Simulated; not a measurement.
# Calculated records

## Ga2O2 monolayer in a perpendicular field

The cell holds 4 atoms: 2 O and 2 Ga. Its edges and angles: a = 3.083 Å, b = 3.083 Å, c = 21.970 Å, α = 90.0°, β = 90.0°, γ = 120.0°. Vacuum lies along c.

| Item | Value |
| --- | --- |
| method | plane-wave DFT, PBE-D3(BJ), built-in PAW (and 11 further levels or steps) |
| program | unnamed code |
| settings of one run | cutoff 420 eV, 18×18×1 k-mesh, smearing width 0.05 eV, 1 layers, stack Ga2O2 monolayer |
| cost | 18 runs, 3.6 min in all on 4 threads of Intel Xeon Platinum 8488C (Sapphire Rapids), shared host (the runs of this entry) |
| notes | The program’s warnings: xc potential rough in thin density. Across the functionals the thickness runs from 4.74 to 4.91 Å; those runs use a coarser k-mesh, so they are to be compared with each other. Semilocal functionals give gaps that are too small, and excitons are not included. Spin-orbit coupling is left out. |
| gap without field | 1.70 eV |
| ionisation energy, upper face | 7.00 eV |
| electron affinity, upper face | 5.29 eV |
| equivalent conductor thickness, atoms held | 4.91 Å |
| equivalent conductor thickness, atoms relaxed | 5.47 Å |
| equivalent conductor thickness, LDA | 4.91 Å |
| equivalent conductor thickness, PBE | 4.91 Å |
| equivalent conductor thickness, r2SCAN | 4.81 Å |
| equivalent conductor thickness, HSE06 | 4.74 Å |

The induced dipole equals that of a perfect conductor 4.91 Å thick, while the outer atoms lie 3.97 Å apart; an out-of-plane ε follows only once a thickness t is chosen, by 1 − 1/ε = 4.91 Å / t. The gap stays within 0.01 eV of 1.70 eV over the fields run, up to 0.5 V/Å in size.

[Hosts, paths, dates, database ids (printed as entryN), source tags and the programs' standing remarks are cut or masked in the printed files.]

[Maps of the electrostatic potential energy from the program leave out the sawtooth potential of an applied field or a dipole correction, so their vacuum need not be flat; planar profiles and work functions include it.]
